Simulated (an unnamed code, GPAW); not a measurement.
# Sn chain with one Pt atom in line: current against bias, fitted and tested on a withheld row

System: Sn chain with one Pt atom in line, 12 Sn and 1 Pt in the cell. Cell as run: a = 9.000, b = 9.000, c = 35.342 Å, angles 90.0, 90.0, 90.0°, 13 atoms.

Method: unnamed-code plane waves; relaxation of the junction with the lead ends held; PAW set soft_1; GPAW LCAO, PAW setups; Landauer transmission from Green's functions with principal layers (ASE), zero bias (GPAW 26.7.0). Settings shared by all rows: DZP basis, PBE, grid spacing 0.2 Å, smearing width 0.1 eV, energies (-2, 2, 0.025) eV, broadening 0.0001 eV, 1×1×2 SCF mesh, 14 k-points along the leads, period 8.25 Å, temperature 300 K. The run had no spin polarisation, so a magnetic state, which chains and small molecules with open shells often have, wasn't tested. Spin-orbit coupling is left out, which matters for the heavy atoms here. The currents use the zero-bias T(E) throughout, which holds only while the bias is small against the distance to the nearest feature.

Current through one cell, from the zero-bias transmission. not self-consistent under bias; the bias window is split evenly.

Computed values, one withheld:

```
bias (V)  current (μA)
     0.1          11.8
     0.2          23.6
     0.5          56.9
       1         104.9
     1.5             ?
       2         211.7
```

What current should the row at bias = 1.5 V hold? Fit a suitable law to the other rows.

**Law.** With a transmission fixed at zero bias and a window split evenly, the current is odd in the bias: the first term is the conductance and the next ones follow the change of the transmission across the window. In symbols, I = c1 V + c3 V³ + c5 V⁵, with current in μA.

**Fit.** Least squares on 5 rows gives c1 = 117.853, c3 = -16.288 and c5 = 3.3218.

```
bias (V)  computed     fit  computed − fit
     0.1      11.8   11.77            0.03
     0.2      23.6   23.44            0.16
     0.5      56.9   56.99           -0.09
       1     104.9  104.89            0.01
       2     211.7  211.70            0.00
```

In this fit the linear term is a conductance of 1.52 G₀ (G₀ = 77.48 μS).

**Prediction.** At bias = 1.5 V the law predicts 147.03 μA. The computed value is 154.7 μA, 7.67 above the prediction (5.2 % of it). The row lies between fitted rows, so this is an interpolation. The miss is 91 times the rms residual of the fit, 0.08.

So the prediction fails: the law follows the fitted rows but not this one.

Cost of the run (GPAW, transmission, PBE, LCAO, Sn12Pt, 13 atoms, k-mesh 1×1×2, basis dzp, transverse mesh 1×1): 76 s of wall time on 1 thread of Arm Neoverse V1, shared host.

[Logs are printed without paths, hosts, clocks, repeated set-up lines and the standing remarks that a program may print on its own settings, such as how far it seeks lower states.]

[Hosts, paths, dates, database ids (printed as entryN), source tags and the programs' standing remarks are cut or masked in the printed files.]
